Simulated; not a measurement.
# The perfect InAs wire along [110], 8 atoms a period, H-terminated

What gap, if any, does the InAs wire along [110], 8 atoms a period, H-terminated have, and how does it change with the functional and under strain?

Method: DFT PBE, plane waves, PAW; relaxation of a wire's period; PAW set soft_1, in the first sound run; inputs show where later runs differ.

### Step 1. Set-up

The cell holds 16 atoms: 4 As, 8 H and 4 In. Its edges and angles: a = 16.460 Å, b = 14.084 Å, c = 4.377 Å, α = 90.0°, β = 90.0°, γ = 90.0°. Vacuum lies along a and b. The structure's axis is c.

As a file:

```cif
data_structure
_symmetry_space_group_name_H-M 'P 1'
_symmetry_Int_Tables_number 1
_cell_length_a 16.4600
_cell_length_b 14.0840
_cell_length_c 4.3770
_cell_angle_alpha 90.000
_cell_angle_beta 90.000
_cell_angle_gamma 90.000
_cell_volume 1014.69
loop_
_atom_site_label
_atom_site_type_symbol
_atom_site_fract_x
_atom_site_fract_y
_atom_site_fract_z
_atom_site_occupancy
As1 As 0.36301 0.49999 0.00000 1
H2 H 0.39459 0.75857 0.00000 1
In3 In 0.45703 0.65538 0.00000 1
In4 In 0.45703 0.34460 0.00000 1
As5 As 0.73908 0.49999 0.00000 1
H6 H 0.79344 0.58985 0.00000 1
H7 H 0.79344 0.41013 0.00000 1
H8 H 0.20656 0.60318 0.50000 1
H9 H 0.20656 0.39680 0.50000 1
In10 In 0.26900 0.49999 0.50000 1
As11 As 0.55104 0.65538 0.50000 1
As12 As 0.55104 0.34460 0.50000 1
H13 H 0.60541 0.74524 0.50000 1
H14 H 0.60541 0.25474 0.50000 1
In15 In 0.64506 0.49999 0.50000 1
H16 H 0.39459 0.24141 0.00000 1
```

### Step 2. Relaxing the period

Band widths follow the bond lengths, so the wire is relaxed first. The atoms and the third cell vector are free; the box across stays fixed as vacuum. A Fermi-Dirac smearing is set since the result may be a metal. The pressure printed is a third of the stress's trace over the whole box, vacuum included; only the stress along the axis is relaxed.

The input, input.yaml:

```yaml
crystal:
  lattice:
    - [16.46, 0.0, 0.0]
    - [0.0, 14.084, 0.0]
    - [0.0, 0.0, 4.3769909755]
  atoms:
    - { symbol: As, position: [0.363012362, 0.499990017, 0.0] }
    - { symbol: H, position: [0.394592953, 0.758571344, 0.0] }
    - { symbol: In, position: [0.457028158, 0.655378791, 0.0] }
    - { symbol: In, position: [0.457028158, 0.344601244, 0.0] }
    - { symbol: As, position: [0.739075546, 0.499990017, 0.0] }
    - { symbol: H, position: [0.79344328, 0.589848701, 0.0] }
    - { symbol: H, position: [0.79344328, 0.410131334, 0.0] }
    - { symbol: H, position: [0.206561361, 0.60318257, 0.5] }
    - { symbol: H, position: [0.206561361, 0.396797464, 0.5] }
    - { symbol: In, position: [0.268996566, 0.499990017, 0.5] }
    - { symbol: As, position: [0.551043954, 0.655378791, 0.5] }
    - { symbol: As, position: [0.551043954, 0.344601244, 0.5] }
    - { symbol: H, position: [0.605411689, 0.745237474, 0.5] }
    - { symbol: H, position: [0.605411689, 0.25474256, 0.5] }
    - { symbol: In, position: [0.64505975, 0.499990017, 0.5] }
    - { symbol: H, position: [0.394592953, 0.241408691, 0.0] }
kpoints:
  mp_grid: { grid: [1, 1, 19] }
scf:
  occupations: { method: fermi_dirac, width: 0.05 }
hamiltonian:
  xc: pbe
  pseudopotentials: { kind: paw, paw: { folder: soft_1 } }
relax:
  cell: { fix: [a, b, alpha, beta, gamma] }
  max_steps: 45
  f_tol: 0.03
```

Command:

```sh
> dft run input.yaml --threads 4 --pin off --max-ram 16384MiB --backend cpu --events-out ev --progress --plain --runs-dir out
```

Numbers of over 12 decimals in the logs are rounded to 6 here.

What it wrote:

```text
Engine: dft, aarch64-unknown-linux-gnu
Pseudopotentials: kind: paw
Pseudopotential: As, paw, valence charge 15, recommended cutoff 420 eV (normal), soft_1/As.paw
Pseudopotential: H, paw, valence charge 1, recommended cutoff 420 eV (normal), soft_1/H.paw
Pseudopotential: In, paw, valence charge 13, recommended cutoff 420 eV (normal), soft_1/In.paw
Functional definition: PBE
  parameter kappa = 0.804
  parameter beta = 0.066725
  exchange = pbe_x(kappa = kappa, mu = beta*pi^2/3)
  correlation = pbe_c(beta = beta)
Crystal: 16 atoms, lattice volume = 1014.686 Å³
Basis set: ecut = 420 eV, 19899 PW (Γ), exchange–correlation on 240×192×60 points (8 copies of the dense FFT grid, shifted against one another)
Bands: 76, of which v1, the nominal top of the filled ones, is band 60 counted from 1 (59 counted from 0)
Symmetry: 4 space group operations
Space group: Pmm2 (ITA 25), of the structure as read, at distance tolerance 1.0e-4 Å
k-points: 10 of 19
Non-local potential: As, projectors of the file, l = 0: 2, l = 1: 2, l = 2: 3, l = 3: 1
Non-local potential: H, projectors of the file, l = 0: 2, l = 1: 1
Non-local potential: In, projectors of the file, l = 0: 2, l = 1: 2, l = 2: 2, l = 3: 1
PAW form: soft (Blöchl's): semilocal exchange-correlation on the pseudo side does not see the compensation charge
PAW one-centre angular grid: As, 590 points (default); XC on 64 Gauss nodes
PAW one-centre angular grid: H, 110 points (default); XC on 64 Gauss nodes
PAW one-centre angular grid: In, 590 points (default); XC on 64 Gauss nodes
Initial density: superposition of atomic densities (neutral atoms: chi_scale 0, normalization atom)
Initial wavefunctions: pseudopotential atomic-orbital guess
Functional: x = pbe(κ = 0.804, μ = 0.219515), c = pbe(β = 0.066725)
SCF iter   1: F=—  HF=-41944.141641 eV  |F-HF|=—  |Δ(HF+E_count)|=         —  Δρ=2.75e-2  dr2=1.04e1  ethr=3.10e-3  ⟨swp⟩=7.1  Hψ=3397  notcnv=0  defer=12
preconditioner: auto → Resta (q_TF=auto, 1.911 Å⁻¹)  ε∞=1.6  [insulator: Δε(μ)=2.005 eV  Ē_g=13.126 eV  σ=0.050 eV  W_gap=1.00  n_scr=128 (ndim 8)  ℏωp=10.4 eV  f_vac=0.621  D(μ)=0.00/eV (n_scr^D=0)  ε∞_Penn≈1.6  vacuum switching on, ρ_ref=1.2e-2 e/Å³]
SCF iter   2: F=—  HF=-41941.372027 eV  |F-HF|=—  |Δ(HF+E_count)|=    2.77e0  Δρ=1.09e-2  dr2=1.69e0  ethr=3.10e-3  ⟨swp⟩=3.1  Hψ=1361  notcnv=0  defer=104
SCF iter   3: F=—  HF=-41941.067158 eV  |F-HF|=—  |Δ(HF+E_count)|=   3.05e-1  Δρ=5.04e-3  dr2=4.53e-1  ethr=1.41e-3  ⟨swp⟩=3.4  Hψ=1140  notcnv=0  defer=88
SCF iter   4: F=—  HF=-41940.982924 eV  |F-HF|=—  |Δ(HF+E_count)|=   8.42e-2  Δρ=1.25e-3  dr2=3.07e-2  ethr=3.78e-4  ⟨swp⟩=3.4  Hψ=1092  notcnv=0  defer=102
SCF iter   5: F=—  HF=-41940.980902 eV  |F-HF|=—  |Δ(HF+E_count)|=   2.02e-3  Δρ=5.04e-4  dr2=3.63e-3  ethr=2.56e-5  ⟨swp⟩=3.2  Hψ=1313  notcnv=0  defer=102
SCF iter   6: F=—  HF=-41940.981007 eV  |F-HF|=—  |Δ(HF+E_count)|=   1.06e-4  Δρ=1.96e-4  dr2=3.84e-4  ethr=3.03e-6  ⟨swp⟩=2.2  Hψ=922  notcnv=0  defer=102
SCF iter   7: F=—  HF=-41940.981201 eV  |F-HF|=—  |Δ(HF+E_count)|=   1.94e-4  Δρ=5.72e-5  dr2=3.15e-5  ethr=3.20e-7  ⟨swp⟩=2.0  Hψ=838  notcnv=0  defer=102
SCF iter   8: F=—  HF=-41940.981293 eV  |F-HF|=—  |Δ(HF+E_count)|=   9.23e-5  Δρ=1.47e-5  dr2=2.61e-6  ethr=2.62e-8  ⟨swp⟩=2.1  Hψ=1194  notcnv=0  defer=102
SCF iter   9: F=—  HF=-41940.981296 eV  |F-HF|=—  |Δ(HF+E_count)|=   2.55e-6  Δρ=4.70e-6  dr2=2.38e-7  ethr=2.17e-9  ⟨swp⟩=2.0  Hψ=1208  notcnv=0  defer=102
SCF iter  10: F=-41940.981296 eV  HF=-41940.981296 eV  |F-HF|=1.04e-8  |Δ(HF+E_count)|=   3.72e-7  Δρ=1.49e-6  dr2=3.53e-8  ethr=8.33e-11  ⟨swp⟩=4.6  Hψ=2234  notcnv=0
SCF 1 converged in 10 iterations: F = -41940.981296 eV  dr2 = 3.53e-8
  greatest PAW one-centre occupation: 0.999 electrons in one spin orbital (limit 2), on the As atom at site 4 (counted from 0), in its partial waves of l = 2
relax step   1: F+E_penalty+E_count = -41940.98129612 eV  Δ(F+E_penalty+E_count) = +0.000e0 eV  max|allowed force component| = 9.778e-1 eV/Å  Δτ_max = 0.0000 Å  P = -0.248 GPa  Ω = 1014.686 Å³  fix = [a, b, alpha, beta, gamma]  reactions: a -0.347, b -0.914 GPa  (10 SCF iters, dr2 threshold 1.00e-7 eV, accepted)
Crystal: 16 atoms, lattice volume = 1021.015 Å³
Basis set: ecut = 420 eV, 20011 PW (Γ), exchange–correlation on 240×192×60 points (8 copies of the dense FFT grid, shifted against one another)
Initial density: handed on by an earlier stage of this run
Initial wavefunctions: those handed on with the density
iter 1 solved again at ethr=5.50e-4 eV; its pass at ethr=3.10e-3 eV (dr2=6.60e-1 eV) is discarded
SCF iter   1: F=—  HF=-41941.433500 eV  |F-HF|=—  |Δ(HF+E_count)|=         —  Δρ=7.34e-3  dr2=6.62e-1  ethr=5.50e-4  ⟨swp⟩=3.0  Hψ=3700  notcnv=0
preconditioner: auto → Resta (q_TF=auto, 1.909 Å⁻¹)  ε∞=1.6  [insulator: Δε(μ)=0.883 eV  Ē_g=13.119 eV  σ=0.050 eV  W_gap=1.00  n_scr=128 (ndim 8)  ℏωp=10.4 eV  f_vac=0.665  D(μ)=0.00/eV (n_scr^D=0)  ε∞_Penn≈1.6  vacuum switching on, ρ_ref=1.2e-2 e/Å³]
SCF iter   2: F=—  HF=-41941.302914 eV  |F-HF|=—  |Δ(HF+E_count)|=   1.31e-1  Δρ=3.82e-3  dr2=1.31e-1  ethr=5.50e-4  ⟨swp⟩=4.8  Hψ=1518  notcnv=0  defer=10
SCF iter   3: F=—  HF=-41941.289230 eV  |F-HF|=—  |Δ(HF+E_count)|=   1.37e-2  Δρ=1.65e-3  dr2=3.15e-2  ethr=1.09e-4  ⟨swp⟩=3.2  Hψ=1091  notcnv=0  defer=83
SCF iter   4: F=—  HF=-41941.285709 eV  |F-HF|=—  |Δ(HF+E_count)|=   3.52e-3  Δρ=3.74e-4  dr2=1.24e-3  ethr=2.63e-5  ⟨swp⟩=2.2  Hψ=920  notcnv=0  defer=89
SCF iter   5: F=—  HF=-41941.285967 eV  |F-HF|=—  |Δ(HF+E_count)|=   2.58e-4  Δρ=9.49e-5  dr2=1.55e-4  ethr=1.03e-6  ⟨swp⟩=3.0  Hψ=1310  notcnv=0  defer=89
SCF iter   6: F=—  HF=-41941.285978 eV  |F-HF|=—  |Δ(HF+E_count)|=   1.08e-5  Δρ=4.15e-5  dr2=3.34e-5  ethr=1.29e-7  ⟨swp⟩=2.1  Hψ=1122  notcnv=0  defer=89
SCF iter   7: F=—  HF=-41941.285980 eV  |F-HF|=—  |Δ(HF+E_count)|=   1.78e-6  Δρ=1.20e-5  dr2=1.80e-6  ethr=2.78e-8  ⟨swp⟩=2.0  Hψ=801  notcnv=0  defer=89
SCF iter   8: F=-41941.285981 eV  HF=-41941.285981 eV  |F-HF|=6.71e-8  |Δ(HF+E_count)|=   8.34e-7  Δρ=3.83e-6  dr2=1.97e-7  ethr=1.33e-9  ⟨swp⟩=4.1  Hψ=2199  notcnv=0
SCF 2 converged in 8 iterations: F = -41941.285981 eV  dr2 = 1.97e-7
relax step   2: F+E_penalty+E_count = -41941.28598069 eV  Δ(F+E_penalty+E_count) = -3.047e-1 eV  max|allowed force component| = 9.624e-1 eV/Å  Δτ_max = 0.1945 Å  P = -0.023 GPa  Ω = 1021.015 Å³  energy of the carried Pulay correction = -6.563e-4 eV  fix = [a, b, alpha, beta, gamma]  reactions: a -0.242, b +0.182 GPa  (8 SCF iters, dr2 threshold 1.60e-6 eV, accepted)
Crystal: 16 atoms, lattice volume = 1028.144 Å³
[...]
SCF iter   2: F=—  HF=-41941.400454 eV  |F-HF|=—  |Δ(HF+E_count)|=   1.70e-2  Δρ=1.52e-3  dr2=1.66e-2  ethr=7.73e-5  ⟨swp⟩=4.0  Hψ=1216  notcnv=0
SCF iter   3: F=—  HF=-41941.399380 eV  |F-HF|=—  |Δ(HF+E_count)|=   1.07e-3  Δρ=6.38e-4  dr2=4.35e-3  ethr=1.38e-5  ⟨swp⟩=3.2  Hψ=1074  notcnv=0
SCF iter   4: F=—  HF=-41941.399019 eV  |F-HF|=—  |Δ(HF+E_count)|=   3.62e-4  Δρ=1.43e-4  dr2=2.91e-4  ethr=3.63e-6  ⟨swp⟩=2.0  Hψ=972  notcnv=0
SCF iter   5: F=—  HF=-41941.399051 eV  |F-HF|=—  |Δ(HF+E_count)|=   3.25e-5  Δρ=3.90e-5  dr2=2.34e-5  ethr=2.43e-7  ⟨swp⟩=2.0  Hψ=1125  notcnv=0
SCF iter   6: F=—  HF=-41941.399052 eV  |F-HF|=—  |Δ(HF+E_count)|=   4.75e-7  Δρ=1.55e-5  dr2=4.79e-6  ethr=1.95e-8  ⟨swp⟩=2.0  Hψ=1108  notcnv=0
SCF iter   7: F=-41941.399051 eV  HF=-41941.399051 eV  |F-HF|=7.38e-8  |Δ(HF+E_count)|=   1.50e-7  Δρ=3.95e-6  dr2=1.68e-7  ethr=1.33e-9  ⟨swp⟩=4.7  Hψ=2476  notcnv=0
SCF 3 converged in 7 iterations: F = -41941.399051 eV  dr2 = 1.68e-7
relax step   3: F+E_penalty+E_count = -41941.39905146 eV  Δ(F+E_penalty+E_count) = -1.131e-1 eV  max|allowed force component| = 9.043e-2 eV/Å  Δτ_max = 0.0844 Å  P = +0.042 GPa  Ω = 1028.144 Å³  energy of the carried Pulay correction = -1.391e-3 eV  fix = [a, b, alpha, beta, gamma]  reactions: a -0.019, b -0.026 GPa  (7 SCF iters, dr2 threshold 1.60e-6 eV, accepted)
[...]
relax step   4: F+E_penalty+E_count = -41941.40825280 eV  Δ(F+E_penalty+E_count) = -9.201e-3 eV  max|allowed force component| = 9.149e-2 eV/Å  Δτ_max = 0.0614 Å  P = +0.029 GPa  Ω = 1039.448 Å³  energy of the carried Pulay correction = -2.545e-3 eV  fix = [a, b, alpha, beta, gamma]  reactions: a -0.008, b +0.050 GPa  (7 SCF iters, dr2 threshold 5.11e-7 eV, accepted)
[...]
relax step   5: F+E_penalty+E_count = -41941.41038639 eV  Δ(F+E_penalty+E_count) = -2.134e-3 eV  max|allowed force component| = 1.604e-2 eV/Å  Δτ_max = 0.0220 Å  P = +0.004 GPa  Ω = 1039.992 Å³  energy of the carried Pulay correction = -2.600e-3 eV  fix = [a, b, alpha, beta, gamma]  reactions: a -0.012, b +0.011 GPa  (6 SCF iters, dr2 threshold 5.23e-7 eV, accepted)
Initial wavefunctions: pseudopotential atomic-orbital guess (no wavefunctions were taken with the density)
iter 1 solved again at ethr=7.62e-8 eV; its pass at ethr=3.10e-3 eV (dr2=9.14e-5 eV) is discarded
SCF iter   1: F=—  HF=-41941.406020 eV  |F-HF|=—  |Δ(HF+E_count)|=         —  Δρ=9.00e-5  dr2=2.94e-6  ethr=7.62e-8  ⟨swp⟩=4.2  Hψ=5492  notcnv=0
preconditioner: auto → Resta (q_TF=auto, 1.904 Å⁻¹)  ε∞=1.6  [insulator: Δε(μ)=1.278 eV  Ē_g=13.178 eV  σ=0.050 eV  W_gap=1.00  n_scr=126 (ndim 8)  ℏωp=10.3 eV  f_vac=0.669  D(μ)=0.00/eV (n_scr^D=0)  ε∞_Penn≈1.6  vacuum switching on, ρ_ref=1.3e-2 e/Å³]
SCF iter   2: F=—  HF=-41941.410982 eV  |F-HF|=—  |Δ(HF+E_count)|=   4.96e-3  Δρ=4.52e-5  dr2=7.77e-7  ethr=2.45e-9  ⟨swp⟩=3.6  Hψ=1533  notcnv=0
SCF iter   3: F=—  HF=-41941.413388 eV  |F-HF|=—  |Δ(HF+E_count)|=   2.41e-3  Δρ=6.75e-6  dr2=3.25e-7  ethr=6.47e-10  ⟨swp⟩=3.0  Hψ=1187  notcnv=0
SCF iter   4: F=—  HF=-41941.413471 eV  |F-HF|=—  |Δ(HF+E_count)|=   8.33e-5  Δρ=1.50e-6  dr2=1.32e-8  ethr=2.71e-10  ⟨swp⟩=2.2  Hψ=966  notcnv=0
SCF iter   5: F=—  HF=-41941.413476 eV  |F-HF|=—  |Δ(HF+E_count)|=   5.01e-6  Δρ=4.77e-7  dr2=2.07e-9  ethr=1.10e-11  ⟨swp⟩=2.1  Hψ=956  notcnv=0
SCF iter   6: F=—  HF=-41941.413477 eV  |F-HF|=—  |Δ(HF+E_count)|=   7.70e-7  Δρ=1.53e-7  dr2=8.93e-10  ethr=1.73e-12  ⟨swp⟩=2.6  Hψ=1224  notcnv=0
SCF iter   7: F=-41941.413477 eV  HF=-41941.413477 eV  |F-HF|=1.46e-10  |Δ(HF+E_count)|=   6.51e-8  Δρ=4.02e-8  dr2=2.34e-11  ethr=1.00e-12  ⟨swp⟩=3.0  Hψ=2774  notcnv=0
SCF 6 converged in 7 iterations: F = -41941.413477 eV  dr2 = 2.34e-11
relax step   6: F+E_penalty+E_count = -41941.41347719 eV  Δ(F+E_penalty+E_count) = -3.091e-3 eV  max|allowed force component| = 1.606e-2 eV/Å  Δτ_max = 0.0000 Å  P = +0.006 GPa  Ω = 1039.992 Å³  fix = [a, b, alpha, beta, gamma]  reactions: a -0.011, b +0.012 GPa  stress off target by 1.87e-2 GPa on what of the cell is left free  SCF on the basis re-selected at this cell (its energy is not comparable with the rows above)  (7 SCF iters)
basis re-selected at this cell: Δ(F+E_penalty+E_count) = -3.091e-3 eV, ΔP = +0.002 GPa vs the last step (what re-selecting the basis moved, of the pressure what is left beyond the Pulay correction that the steps carried, after the strain that the cell walked since its last selection, with what the two solves' SCF thresholds leave and, on support functions, any second-order correction that the steps lacked; it is no m [...]
SCF converged after 7 iterations
Free energy (F): -41941.413477 eV
Harris-Foulkes:  -41941.413477 eV  (|F-HF|=1.46e-10)
Internal energy: -41941.413477 eV  (E = F + TS)
E sigma→0 (E₀):  -41941.413477 eV
Entropy (-TS):   -0.000001 eV (-0.000 meV/atom)
Fermi energy:    -1.619297 eV
--- Per-component energies (eV) ---
  E_band       = -2401.147933
  E_kinetic    = 1362.796219
  E_local      = -49339.418392  (includes V_loc(G=0)·N_el)
  E_nonlocal   = -260.070936
  E_hartree    = 24069.234872
  E_xc         = -917.666989
  E_vxc        = -734.989892  (∫ρ·V_xc dr)
  E_paw        = -24898.129050  (= ΣΔE_a)
  E_vpaw       = -1567.928016  (= ΣTr[D̂ρ^β])
  E_aug_tail   = -0.006516  (compensation charges beyond the density's cutoff)
  E_ewald      = 8041.847315
  E_smearing   = -0.000001  (= −TS)
  E_closure    = -0.000000  (closes the sum)
  Σ components = -41941.413477   (vs F -41941.413477, Δ=0.00e0)
--- Forces (eV/Å), atoms counted from 1 ---
  atom   1  As    -0.00467812     0.00000000     0.00000000
  atom   2  H     -0.00027401    -0.00545728     0.00000000
  atom   3  In    -0.00164364     0.00532788     0.00000000
  atom   4  In    -0.00164364    -0.00532788     0.00000000
  atom   5  As    -0.01255913     0.00000000     0.00000000
  atom   6  H      0.00721105     0.00982496     0.00000000
  atom   7  H      0.00721105    -0.00982496     0.00000000
  atom   8  H     -0.00155678    -0.00027713     0.00000000
  atom   9  H     -0.00155678     0.00027713     0.00000000
  atom  10  In    -0.00488090     0.00000000     0.00000000
  atom  11  As     0.00704369     0.00701046     0.00000000
  atom  12  As     0.00704369    -0.00701046     0.00000000
  atom  13  H     -0.00774994    -0.00149328     0.00000000
  atom  14  H     -0.00774994     0.00149328     0.00000000
  atom  15  In     0.01605865     0.00000000     0.00000000
  atom  16  H     -0.00027401     0.00545728     0.00000000
  max |Σ_I F_I| component: 1.23e-6 eV/Å
--- Stress (GPa, compression-positive) ---
       -0.011211       0.000000       0.000000
        0.000000       0.011856       0.000000
        0.000000       0.000000       0.018736
  P = ⅓ Tr σ = 0.0065 GPa (0.065 kbar)
--- Relaxed structure (5 steps of the walk, 5 accepted, 1 SCFs on fresh bases) ---
  F+E_penalty+E_count = -41941.41347719 eV   max|allowed force component| = 1.606e-2 eV/Å   (the final SCF, on the basis selected at the relaxed cell)
  cell:  # Å, volume = 1039.9919 Å³
    - [16.46, 0.0, 0.0]
    - [0.0, 14.084, 0.0]
    - [0.0, 0.0, 4.486153]
  atoms:
    - { symbol: As, position: [0.363490, 0.5, 0.0] }
    - { symbol: H, position: [0.405324, 0.768454, 0.0] }
    - { symbol: In, position: [0.449338, 0.656249, 0.0] }
    - { symbol: In, position: [0.449338, 0.343751, 0.0] }
    - { symbol: As, position: [0.731016, 0.5, 0.0] }
    - { symbol: H, position: [0.792080, 0.580878, 0.0] }
    - { symbol: H, position: [0.792080, 0.419122, 0.0] }
    - { symbol: H, position: [0.220764, 0.610827, 0.5] }
    - { symbol: H, position: [0.220764, 0.389173, 0.5] }
    - { symbol: In, position: [0.267410, 0.5, 0.5] }
    - { symbol: As, position: [0.544341, 0.649313, 0.5] }
    - { symbol: As, position: [0.544341, 0.350687, 0.5] }
    - { symbol: H, position: [0.604379, 0.732019, 0.5] }
    - { symbol: H, position: [0.604379, 0.267981, 0.5] }
    - { symbol: In, position: [0.637937, 0.5, 0.5] }
    - { symbol: H, position: [0.405324, 0.231546, 0.0] }
```

Run time: 1.9 min. Hardware: 4 threads of Arm Neoverse V1, shared host; peak memory 2 GiB.

Relaxation path:

```csv
step,energy less that of the first step (eV),largest force component (eV/Å),pressure (GPa),volume (Å³)
1,0.0000,0.9778,-0.25,1014.69
2,-0.3047,0.9624,-0.02,1021.01
3,-0.4178,0.0904,0.04,1028.14
4,-0.4270,0.0915,0.03,1039.45
5,-0.4291,0.0160,0.00,1039.99
6*,-0.4322,0.0161,0.01,1039.99
```

Relaxation steps marked * repeat the geometry before them on a plane-wave basis chosen anew for their cell, so energy and pressure can jump there.

The run keeps the 4 symmetry operations that it works with, so distortions that break them were not tested.

```csv
cell as run,before,after,change
c (Å),4.377,4.486,+2.5 %
```

The atoms that moved most (Å, along periodic axes as changes of fractional coordinates times the final cell, across vacuum about the mean position):

```csv
atom,dx,dy,dz,length
H8,0.234,0.108,0.000,0.257
H9,0.234,-0.108,0.000,0.257
H16,0.177,-0.139,0.000,0.225
H2,0.177,0.139,0.000,0.225
H14,-0.017,0.186,0.000,0.187
H13,-0.017,-0.186,0.000,0.187
As11,-0.110,-0.086,0.000,0.140
As12,-0.110,0.086,0.000,0.140
```

This step gave:

```
cell length along the wire : 4.486 Å
```

The cell's length comes to 4.486 Å with spin left out.

(Continued in part 2 of 3.)

[Logs are printed without paths, hosts, clocks, repeated set-up lines and the standing remarks that a program may print on its own settings, such as how far it seeks lower states.]

[Hosts, paths, dates, database ids (printed as entryN), source tags and the programs' standing remarks are cut or masked in the printed files.]
